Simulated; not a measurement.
# Ag/LiH/TiAl: conductance against the thickness of the layer, part 6 of 6

Aim: the conductance of Ag/LiH/TiAl junctions as the barrier thickens. The lower electrode is Ag fcc(001), the upper one TiAl L1_0(001); the barrier is LiH rock salt(001) (non-polar). In the first transport cell, after relaxation, the nearest pair of electrode and barrier is Ag–Li at 3.12 Å, along the normal, at the lower face and Ti–H at 1.97 Å, along the normal, at the upper one. All share a net of side 2.934 Å, which strains the lower electrode by +0.0 %, the upper one by +4.0 % and the barrier by +3.5 %, against typed lattice constants near PBE's. The first steps treat the bulk electrodes alone.

PBE DFT, plane waves, PAW files (the session's first sound run).

So far, transmission at the Fermi level (a spin, zone mean): step 5 (transmission over a wide range of energy) 3.2e-4; step 6 (27 atoms, atomic planes in the barrier 2, gap between the …) 0.00576; step 7 (29 atoms, atomic planes in the barrier 3, gap between the …) 0.00148; step 10 (35 atoms, atomic planes in the barrier 6, gap between the …) 3.8e-5.

## Step 13: A repeat with changed settings, 31 atoms: basis.xc_grid = 3

This step: PBE DFT, plane waves, PAW files; ballistic transmission by layer matching between semi-infinite leads; changed: basis.xc_grid = 3.

System of this step: Ag/LiH/TiAl. The cell holds 31 atoms: 8 Ag, 4 H, 4 Li, 8 Ti and 7 Al. Cell: a = 2.934 Å, b = 2.934 Å, c = 66.939 Å, α = 90.0°, β = 90.0°, γ = 90.0°. Regions: left electrode, 8 atoms (8 Ag); barrier, 8 atoms (4 H and 4 Li); right electrode, 15 atoms (8 Ti and 7 Al). Vacuum lies along c.

It is meant to test whether the numerical route changes the result or only the time. Where the input is shown as a difference, that is against the step before, not the twin.

Input file input.yaml:

```yaml
crystal:
  lattice:
    - [2.934, 0.0, 0.0]
    - [0.0, 2.934, 0.0]
    - [0.0, 0.0, 66.9393789085]
  atoms:
    - { symbol: Ag, position: [0.5, 0.5, 0.1045722281] }
    - { symbol: Ag, position: [0.0, 0.0, 0.1354311331] }
    - { symbol: Ag, position: [0.5, 0.5, 0.1662900381] }
    - { symbol: Ag, position: [0.0, 0.0, 0.1971489431] }
    - { symbol: Ag, position: [0.5, 0.5, 0.2280078481] }
    - { symbol: Ag, position: [0.0, 0.0, 0.2588667531] }
    - { symbol: Ag, position: [0.5, 0.5, 0.2897256581] }
    - { symbol: Ag, position: [0.0, 0.0, 0.320121323] }
    - { symbol: H, position: [0.5, 0.5, 0.3688564265] }
    - { symbol: Li, position: [0.0, 0.0, 0.3667307784] }
    - { symbol: H, position: [0.0, 0.0, 0.3986155014] }
    - { symbol: Li, position: [0.5, 0.5, 0.3966568846] }
    - { symbol: H, position: [0.5, 0.5, 0.4286697418] }
    - { symbol: Li, position: [0.0, 0.0, 0.4265978141] }
    - { symbol: H, position: [0.0, 0.0, 0.4597579452] }
    - { symbol: Li, position: [0.5, 0.5, 0.4567691517] }
    - { symbol: Ti, position: [0.0, 0.0, 0.489206744] }
    - { symbol: Al, position: [0.5, 0.5, 0.5171070339] }
    - { symbol: Ti, position: [0.0, 0.0, 0.5462086291] }
    - { symbol: Al, position: [0.5, 0.5, 0.5753102244] }
    - { symbol: Ti, position: [0.0, 0.0, 0.6044118196] }
    - { symbol: Al, position: [0.5, 0.5, 0.6335134148] }
    - { symbol: Ti, position: [0.0, 0.0, 0.6626150101] }
    - { symbol: Al, position: [0.5, 0.5, 0.6917166053] }
    - { symbol: Ti, position: [0.0, 0.0, 0.7208182005] }
    - { symbol: Al, position: [0.5, 0.5, 0.7499197957] }
    - { symbol: Ti, position: [0.0, 0.0, 0.779021391] }
    - { symbol: Al, position: [0.5, 0.5, 0.8081229862] }
    - { symbol: Ti, position: [0.0, 0.0, 0.8372245814] }
    - { symbol: Al, position: [0.5, 0.5, 0.8663261767] }
    - { symbol: Ti, position: [0.0, 0.0, 0.8954277719] }
kpoints:
  mp_grid: { grid: [10, 10, 1] }
scf:
  occupations: { method: fermi_dirac, width: 0.1 }
  max_iter: 150
hamiltonian:
  xc: pbe
output:
  transmission:
    kmesh: [12, 12]
    e_range: [-2, 3]
    de: 0.1
    leads: [[3, 4], [23, 25]]
  dos: { projected: true, e_range: [-6, 5], de: 0.05 }
  write_potential: true
  write_density: true
  volumetric_format: npy
basis:
  xc_grid: 3
```

Started as:

```console
$ dft run input.yaml --threads 4 --pin off --max-ram 12288MiB --backend cpu --events-out ev --progress --plain --runs-dir out
```

Numbers of over 12 decimals in the logs are rounded to 6 here.

The log of the run:

```text
[...]
Crystal: 31 atoms, lattice volume = 576.238 Å³
Basis set: ecut = 420 eV, 11051 PW (Γ), exchange–correlation on 60×60×1350 points (27 copies of the dense FFT grid, shifted against one another)
Bands: 174, of which v1, the nominal top of the filled ones, is band 143 counted from 1 (142 counted from 0)
Symmetry: 8 space group operations
[...]
k-points: 21 of 100
[...]
SCF iter   1: F=—  HF=-85372.928279 eV  |F-HF|=—  |Δ(HF+E_count)|=         —  Δρ=7.29e-3  dr2=2.27e1  ethr=1.77e-3  ⟨swp⟩=8.0  Hψ=14755  notcnv=0  defer=1
[...]
SCF iter  11: F=-85372.846357 eV  HF=-85372.846357 eV  |F-HF|=4.76e-9  |Δ(HF+E_count)|=   2.34e-8  Δρ=8.49e-7  dr2=1.22e-8  ethr=3.51e-11  ⟨swp⟩=10.1  Hψ=9486  notcnv=0
SCF 1 converged in 11 iterations: F = -85372.846357 eV  dr2 = 1.22e-8
[...]
transmission: 140 of 1400 steps passed
transmission: 282 of 1400 steps passed
[...]
transmission: 1400 of 1400 steps passed
[...]
SCF converged after 11 iterations
Free energy (F): -85372.846357 eV
[...]
Internal energy: -85372.174291 eV  (E = F + TS)
E sigma→0 (E₀):  -85372.510324 eV
Entropy (-TS):   -0.672066 eV (-21.680 meV/atom)
Fermi energy:    8.286107 eV
[...]
--- Band table (eV; the first three rows and the last of 21) ---
  k-point 0: bands = [... 139 lower, 7.6531, 7.6709, 7.7127, 8.3039, 8.7442, 8.8597, 8.8670, 9.0055, ... 27 higher]
  k-point 1: bands = [... 139 lower, 7.7344, 7.7557, 8.0484, 8.2897, 8.4401, 8.5760, 8.7343, 8.8916, ... 27 higher]
  k-point 2: bands = [... 139 lower, 7.8937, 7.9279, 7.9516, 8.0831, 8.1638, 8.2285, 8.3273, 8.3884, ... 27 higher]
  k-point 20: bands = [... 139 lower, 8.3974, 8.3974, 8.4693, 8.8362, 8.8362, 8.9158, 9.2935, 9.2935, ... 27 higher]
--- Transmission ---
  basis      : 69 plane waves across, 50 finite elements along
  points     : 28, standing for a mesh of 12 x 12
[...]
channels       : 9.236111e-1 a spin
[...]
slowest decay  : 0.0977 /Å at (0.4167, 0.4167)
[...]
channels       : 7.152778e-1 a spin
[...]
slowest decay  : 0.0656 /Å at (0.2500, 0.0833)
  junction   : crystal 0 to crystal 1, 13.53 to 46.03 Å
    transmission   : 3.163390e-4 a spin
[...]
```

The job ended after 2.5 min (4 threads of Arm Neoverse V2, shared host; peak memory 3.7 GiB).

This step gave:

```yaml
free_energy: -85372.8464 eV
fermi_energy: 8.286 eV
transmission_at_the_fermi_level_a_spin_zone_mean: 3.16e-4
channels_of_the_lower_lead: 0.9236
channels_of_the_upper_lead: 0.7153
potential_step_in_the_lower_lead: 8.2 meV
potential_step_in_the_upper_lead: 4 meV
```

One spin. Transmission, zone mean against energy, zero at the Fermi level:

```
energy (eV)  transmission, zone mean
      -2.00                  0.00970
      -1.80                  0.00717
      -1.70                  0.00619
      -1.50                  0.00351
      -1.30                  0.00158
      -1.10                  0.00134
      -1.00                   5.6e-4
      -0.80                   5.5e-4
      -0.60                   2.6e-4
      -0.40                   2.1e-4
      -0.30                   2.4e-4
      -0.10                   3.8e-4
       0.00                   3.2e-4
       0.10                   6.1e-4
       0.20                   8.2e-4
       0.40                  0.00179
       0.60                  0.00187
       0.80                  0.00361
       0.90                  0.00530
       1.10                   0.0154
       1.30                   0.0195
       1.40                   0.0412
       1.60                   0.0670
       1.80                   0.0944
       1.90                    0.106
       2.00                   0.0886
       2.10                   0.0976
       2.20                    0.122
       2.30                   0.0653
       2.50                   0.0987
       2.70                    0.103
       2.80                    0.132
       3.00                    0.117
```

One spin. Table of open channels, zone mean by energy, zero at the Fermi level:

```
energy (eV)  lower lead  upper lead
      -2.00       0.562       0.910
      -1.90       0.590       0.910
      -1.70       0.701       0.854
      -1.60       0.701        1.15
      -1.50       0.701        1.01
      -1.30       0.757       0.875
      -1.20       0.757       0.667
      -1.10       0.757        0.75
      -0.90       0.757       0.611
      -0.80       0.812       0.688
      -0.60       0.812       0.632
      -0.50       0.840       0.715
      -0.40       0.896       0.576
      -0.20       0.924       0.785
      -0.10       0.924       0.743
       0.00       0.924       0.715
       0.20       0.951       0.910
       0.30       0.951       0.715
       0.40       0.951       0.771
       0.60       0.951       0.722
       0.70       0.951           1
       0.80        1.01       0.917
       1.00        1.01        1.19
       1.10       0.979        1.33
       1.20       0.924        1.44
       1.40       0.924        1.72
       1.50       0.924        1.57
       1.60       0.979        1.46
       1.80       0.986        1.53
       1.90       0.986        1.64
       2.10       0.903        1.31
       2.20       0.903        1.22
       2.30       0.875       0.924
       2.50       0.903        1.09
       2.60       0.903        1.06
       2.70       0.903        1.01
       2.90       0.792        1.12
       3.00       0.764        1.10
```

Transmission over k1 and k2. At 0.0000 eV from the Fermi level; zeros and values more than six decades under the largest are shown at that floor.

log10 of the mean of each cell; the least values stand at a floor. Values, 12 rows by 12 columns:
```
-8.5 -8.5 -5.6 -5.3 -5.1 -8.5 -8.5 -8.5 -5.1 -5.3 -5.6 -8.5
-8.5 -5.6 -4.0 -4.8 -6.1 -8.5 -8.5 -8.5 -6.1 -4.8 -4.0 -5.6
-8.5 -5.3 -4.8 -2.7 -2.5 -8.5 -8.5 -8.5 -2.5 -2.7 -4.8 -5.3
-8.5 -5.1 -6.1 -2.5 -2.9 -3.2 -3.6 -3.2 -2.9 -2.5 -6.1 -5.1
-8.5 -8.5 -8.5 -8.5 -3.2 -8.5 -8.5 -8.5 -3.2 -8.5 -8.5 -8.5
-8.5 -8.5 -8.5 -8.5 -3.6 -8.5 -8.5 -8.5 -3.6 -8.5 -8.5 -8.5
-8.5 -8.5 -8.5 -8.5 -3.2 -8.5 -8.5 -8.5 -3.2 -8.5 -8.5 -8.5
-8.5 -5.1 -6.1 -2.5 -2.9 -3.2 -3.6 -3.2 -2.9 -2.5 -6.1 -5.1
-8.5 -5.3 -4.8 -2.7 -2.5 -8.5 -8.5 -8.5 -2.5 -2.7 -4.8 -5.3
-8.5 -5.6 -4.0 -4.8 -6.1 -8.5 -8.5 -8.5 -6.1 -4.8 -4.0 -5.6
-8.5 -8.5 -5.6 -5.3 -5.1 -8.5 -8.5 -8.5 -5.1 -5.3 -5.6 -8.5
-8.5 -8.5 -8.5 -8.5 -8.5 -8.5 -8.5 -8.5 -8.5 -8.5 -8.5 -8.5
```
Columns: k1 (b1) from -0.5 to 0.417; rows upwards: k2 (b2) from -0.5 to 0.417.

Open channels of the lower lead over k1 and k2. At 0.0000 eV from the Fermi level.

Ten even steps from '0' (0.00) to '9' (2.00):
```
005555555550
055555555555
055555555555
955555555555
955555555555
055555555555
955555555555
955555555555
055555555555
055555555555
005555555550
000099099000
```
Columns: k1 (b1) from -0.5 to 0.417; rows upwards: k2 (b2) from -0.5 to 0.417.

Open channels of the upper lead over k1 and k2. At 0.0000 eV from the Fermi level.

Ten even steps from '0' (0.00) to '9' (3.00):
```
633360006333
333330003333
033330003333
363333333336
000030003000
000030003000
000030003000
363333333336
033330003333
333330003333
633360006333
963030003036
```
Columns: k1 (b1) from -0.5 to 0.417; rows upwards: k2 (b2) from -0.5 to 0.417.

Projected DOS an atom over height of the atomic layer and energy from the Fermi level. Layers: Ag Ag Ag Ag Ag Ag Ag Ag LiH LiH LiH LiH Ti Al Ti Al Ti Al Ti Al Ti Al Ti Al Ti Al Ti; projections on atoms miss part of the total, and the computed bands can run out at the top of the range; a column is the mean of 2 neighbouring layers, the last of those left over.

Ten even steps from '0' (0.01 states/eV) to '9' (4.19 states/eV), each cell a mean:
```
00000032222225
00000044444449
00000023333337
00000011211224
00000011111113
00000022222227
00000022222224
00000021111115
00000011111111
00000022111122
00000021111111
00000011111111
00000011111110
55540011111110
97790000000000
87780000000000
87780000000000
89890000000000
66760000000000
65560000000000
67670000000000
36640000000000
```
Columns: height of the atomic layer (Å) from 8.03 to 59.9 (not evenly spaced); rows upwards: energy from the Fermi level (eV) from -6 to 2.15.

The transmission at the Fermi level, both spins, is 6.3e-4 against 6.3e-4 in the twin: no change within 1 %.

## Step 14: A check of the settings, 27 atoms

This step: PBEsol DFT, plane waves, PAW files; ballistic transmission by layer matching between semi-infinite leads; changed: scf.occupations.method = "cold", scf.occupations.width = 0.005, scf.mixing.preconditioner = "none", hamiltonian.xc = "pbesol".

System of this step: Ag/LiH/TiAl. The cell holds 27 atoms: 8 Ag, 2 H, 2 Li, 8 Ti and 7 Al. Its edges and angles: a = 2.934 Å, b = 2.934 Å, c = 62.923 Å, α = 90.0°, β = 90.0°, γ = 90.0°. Regions: left electrode, 8 atoms (8 Ag); barrier, 4 atoms (2 H and 2 Li); right electrode, 15 atoms (8 Ti and 7 Al). Vacuum lies along c.

This run repeats an earlier one, its twin (the conductance run, 2 atomic planes between the electrodes), with four settings changed (scf.occupations.method, scf.occupations.width, hamiltonian.xc, scf.mixing.preconditioner; files written aside). It is meant to test how the run responds to these settings. Where the input is shown as a difference, that is against the step before, not the twin.

Input file input.yaml:

```yaml
crystal:
  lattice:
    - [2.934, 0.0, 0.0]
    - [0.0, 2.934, 0.0]
    - [0.0, 0.0, 62.9233394955]
  atoms:
    - { symbol: Ag, position: [0.5, 0.5, 0.1112464795] }
    - { symbol: Ag, position: [0.0, 0.0, 0.1440749332] }
    - { symbol: Ag, position: [0.5, 0.5, 0.1769033869] }
    - { symbol: Ag, position: [0.0, 0.0, 0.2097318405] }
    - { symbol: Ag, position: [0.5, 0.5, 0.2425602942] }
    - { symbol: Ag, position: [0.0, 0.0, 0.2753887478] }
    - { symbol: Ag, position: [0.5, 0.5, 0.3082172015] }
    - { symbol: Ag, position: [0.0, 0.0, 0.340552849] }
    - { symbol: H, position: [0.5, 0.5, 0.3923984375] }
    - { symbol: Li, position: [0.0, 0.0, 0.3901371213] }
    - { symbol: H, position: [0.0, 0.0, 0.425277363] }
    - { symbol: Li, position: [0.5, 0.5, 0.4220978117] }
    - { symbol: Ti, position: [0.0, 0.0, 0.4566057113] }
    - { symbol: Al, position: [0.5, 0.5, 0.4862867183] }
    - { symbol: Ti, position: [0.0, 0.0, 0.517245703] }
    - { symbol: Al, position: [0.5, 0.5, 0.5482046878] }
    - { symbol: Ti, position: [0.0, 0.0, 0.5791636726] }
    - { symbol: Al, position: [0.5, 0.5, 0.6101226574] }
    - { symbol: Ti, position: [0.0, 0.0, 0.6410816422] }
    - { symbol: Al, position: [0.5, 0.5, 0.672040627] }
    - { symbol: Ti, position: [0.0, 0.0, 0.7029996118] }
    - { symbol: Al, position: [0.5, 0.5, 0.7339585965] }
    - { symbol: Ti, position: [0.0, 0.0, 0.7649175813] }
    - { symbol: Al, position: [0.5, 0.5, 0.7958765661] }
    - { symbol: Ti, position: [0.0, 0.0, 0.8268355509] }
    - { symbol: Al, position: [0.5, 0.5, 0.8577945357] }
    - { symbol: Ti, position: [0.0, 0.0, 0.8887535205] }
kpoints:
  mp_grid: { grid: [10, 10, 1] }
scf:
  occupations: { method: cold, width: 0.005 }
  max_iter: 150
  mixing: { preconditioner: none }
hamiltonian:
  xc: pbesol
output:
  transmission:
    kmesh: [24, 24]
    e_range: [-0.26, 0.27]
    de: 0.0375
    leads: [[3, 4], [19, 21]]
```

The log of the run:

```text
[...]
Crystal: 27 atoms, lattice volume = 541.667 Å³
Basis set: ecut = 420 eV, 10391 PW (Γ)
Bands: 167, of which v1, the nominal top of the filled ones, is band 139 counted from 1 (138 counted from 0)
Symmetry: 8 space group operations
[...]
k-points: 21 of 100
[...]
SCF iter   1: F=—  HF=-84082.113436 eV  |F-HF|=—  |Δ(HF+E_count)|=         —  Δρ=1.08e-2  dr2=3.60e1  ethr=1.77e-3  ⟨swp⟩=7.7  Hψ=13840  notcnv=0  defer=53
[...]
SCF iter  80: F=-84081.943255 eV  HF=-84081.943255 eV  |F-HF|=4.04e-8  |Δ(HF+E_count)|=   1.16e-9  S|Δr|=    0.00e0  Δρ=1.01e-6  dr2=4.33e-8  ethr=3.61e-11  ⟨swp⟩=20.2  Hψ=21167  notcnv=0
SCF 1 converged in 80 iterations: F = -84081.943255 eV  dr2 = 4.33e-8
[...]
transmission: 404 of 4004 steps passed
transmission: 808 of 4004 steps passed
[...]
transmission: 4004 of 4004 steps passed
SCF converged after 80 iterations
Stability not checked: this state was not tested for a lower state beside it, because cold or Methfessel-Paxton smearing, or corrected tetrahedra, fill the levels in a way that the test cannot read (fill_not_monotonic; see scf.lower_state_search)
Free energy (F): -84081.943255 eV
[...]
Internal energy: -84081.943009 eV  (E = F + TS)
E sigma→0 (E₀):  -84081.943173 eV
Entropy (-TS):   -0.000245 eV (-0.009 meV/atom)
Fermi energy:    8.547724 eV
[...]
--- Band table (eV; the first three rows and the last of 21) ---
  k-point 0: bands = [... 135 lower, 7.9022, 7.9378, 7.9585, 8.5685, 9.0053, 9.0153, 9.1311, 9.2675, ... 24 higher]
  k-point 1: bands = [... 135 lower, 8.0180, 8.0434, 8.2129, 8.5535, 8.7083, 8.8418, 8.9961, 9.1516, ... 24 higher]
  k-point 2: bands = [... 135 lower, 8.1707, 8.1987, 8.2363, 8.3506, 8.4231, 8.4930, 8.5926, 8.6540, ... 24 higher]
  k-point 20: bands = [... 135 lower, 8.6704, 8.6704, 8.7170, 9.1234, 9.1234, 9.1670, 9.6232, 9.6232, ... 24 higher]
--- Transmission ---
  basis      : 69 plane waves across, 44 finite elements along
  points     : 91, standing for a mesh of 24 x 24
[...]
filled         : 8.5 meV under the level at which it is neutral
    channels       : 9.322917e-1 a spin
[...]
slowest decay  : 0.0654 /Å at (0.4167, 0.4167)
[...]
filled         : 10.7 meV over the level at which it is neutral
    channels       : 8.038194e-1 a spin
[...]
slowest decay  : 0.0393 /Å at (0.2500, 0.0833)
  junction   : crystal 0 to crystal 1, 13.53 to 42.01 Å
    transmission   : 6.416587e-3 a spin
[...]
resistance     : 1.6347e-1 Ω µm² beyond half of each lead's own
```

It took 6.8 min on 4 threads; peak memory 2.8 GiB.

This step gave:

```
free energy                                         : -84081.9433 eV
Fermi energy                                        : 8.548 eV
transmission at the Fermi level (a spin, zone mean) : 0.006417
channels of the lower lead                          : 0.9323
channels of the upper lead                          : 0.8038
potential step in the lower lead                    : 17.5 meV
ballistic conductance of the lower lead             : 8.38e14 S/m²
potential step in the upper lead                    : 7.3 meV
ballistic conductance of the upper lead             : 7.41e14 S/m²
junction conductance                                : 6.07e12 S/m²
error estimates by source, in the log's order       : 0.7, 0.2, 16.8, 20.9, 1.7 %
resistance-area product beyond the leads            : 0.1635 Ω um²
```

One spin. Table of transmission, zone mean by energy, zero at the Fermi level:

```
energy (eV)  transmission, zone mean
     -0.260                  0.00531
     -0.223                  0.00600
     -0.185                  0.00639
     -0.147                  0.00617
     -0.110                  0.00640
     -0.072                  0.00612
     -0.035                  0.00609
      0.003                  0.00642
      0.040                  0.00718
      0.077                  0.00790
      0.115                  0.00808
      0.152                  0.00913
      0.190                   0.0103
      0.228                   0.0104
      0.265                  0.00972
```

One spin. Open channels, zone mean against energy, zero at the Fermi level:

```
energy (eV)  lower lead  upper lead
     -0.260       0.918       0.825
     -0.223       0.905       0.863
     -0.185       0.905       0.821
     -0.147       0.905       0.821
     -0.110       0.918       0.828
     -0.072       0.932       0.825
     -0.035       0.932       0.790
      0.003       0.932       0.804
      0.040       0.932       0.866
      0.077       0.925       0.832
      0.115       0.925       0.811
      0.152       0.939       0.811
      0.190       0.939       0.804
      0.228       0.960       0.776
      0.265       0.974       0.720
```

Transmission over k1 and k2. At 0.0025 eV from the Fermi level.

Values, 12 rows by 16 columns, each cell a mean:
```
0.0000 0.0000 0.0001 0.0009 0.0004 0.0022 0.0000 0.0000 0.0000 0.0000 0.0011 0.0012 0.0008 0.0006 0.0000 0.0000
0.0001 0.0001 0.0020 0.0043 0.0012 0.0039 0.0051 0.0000 0.0000 0.0000 0.0069 0.0025 0.0024 0.0041 0.0008 0.0002
0.0002 0.0010 0.0020 0.0162 0.0261 0.0327 0.0402 0.0000 0.0000 0.0000 0.0524 0.0288 0.0250 0.0109 0.0006 0.0008
0.0002 0.0021 0.0035 0.0160 0.0337 0.0190 0.0134 0.0086 0.0066 0.0098 0.0153 0.0213 0.0334 0.0092 0.0036 0.0013
0.0002 0.0000 0.0026 0.0205 0.0291 0.0102 0.0009 0.0001 0.0000 0.0002 0.0025 0.0154 0.0312 0.0141 0.0000 0.0000
0.0000 0.0000 0.0000 0.0000 0.0040 0.0050 0.0000 0.0000 0.0000 0.0000 0.0005 0.0085 0.0000 0.0000 0.0000 0.0000
0.0000 0.0000 0.0000 0.0000 0.0053 0.0070 0.0002 0.0000 0.0000 0.0000 0.0011 0.0114 0.0000 0.0000 0.0000 0.0000
0.0004 0.0020 0.0056 0.0303 0.0451 0.0132 0.0034 0.0013 0.0007 0.0017 0.0056 0.0181 0.0511 0.0197 0.0035 0.0012
0.0001 0.0004 0.0009 0.0137 0.0306 0.0322 0.0329 0.0075 0.0058 0.0084 0.0413 0.0301 0.0278 0.0079 0.0004 0.0003
0.0003 0.0007 0.0030 0.0127 0.0111 0.0135 0.0231 0.0000 0.0000 0.0000 0.0282 0.0117 0.0129 0.0101 0.0008 0.0008
0.0000 0.0000 0.0006 0.0007 0.0006 0.0045 0.0000 0.0000 0.0000 0.0000 0.0022 0.0023 0.0007 0.0007 0.0003 0.0000
0.0000 0.0000 0.0001 0.0005 0.0001 0.0003 0.0002 0.0000 0.0000 0.0000 0.0004 0.0003 0.0002 0.0004 0.0000 0.0000
```
Columns: k1 (b1) from -0.5 to 0.458; rows upwards: k2 (b2) from -0.5 to 0.458.

The conductance is 6.1e12 S/m² against 5.4e12 S/m² in the twin: a change of +12 %, at 2.8 times the CPU time.

## Step 15: Summary of results

```
1/G at 7.3 Å gap  : 0.185 Ω um²
1/G at 15.3 Å gap : 28.2 Ω um²
decay constant β  : 0.62 Å⁻¹
```

A fit of ln G against d gives β = 0.62 Å⁻¹, and step by step the slopes are 0.68, 0.64, 0.60 and 0.59 Å⁻¹. They agree within a fifth, so G falls as one exponential, by a factor of ten every 3.7 Å. At the Fermi level the layers of the barrier in the wide-window run (4 planes) hold from 0.0037 to 0.053 states an eV and atom. A semilocal functional narrows gaps, which tends to make the decay too slow. The program's largest error estimate on these conductances is 81 %, from the leads' potential steps, in the run that gave 5.4e12 S/m². No spin-orbit coupling, phonons, disorder or image charges enter; the interfaces are ordered, one cell wide and lattice-matched by strain. Semilocal gaps are too small, which can bring a band edge of the barrier nearer to the Fermi level than it is.

[Logs are printed without paths, hosts, clocks, repeated set-up lines and the standing remarks that a program may print on its own settings, such as how far it seeks lower states.]

[Hosts, paths, dates, database ids (printed as entryN), source tags and the programs' standing remarks are cut or masked in the printed files.]
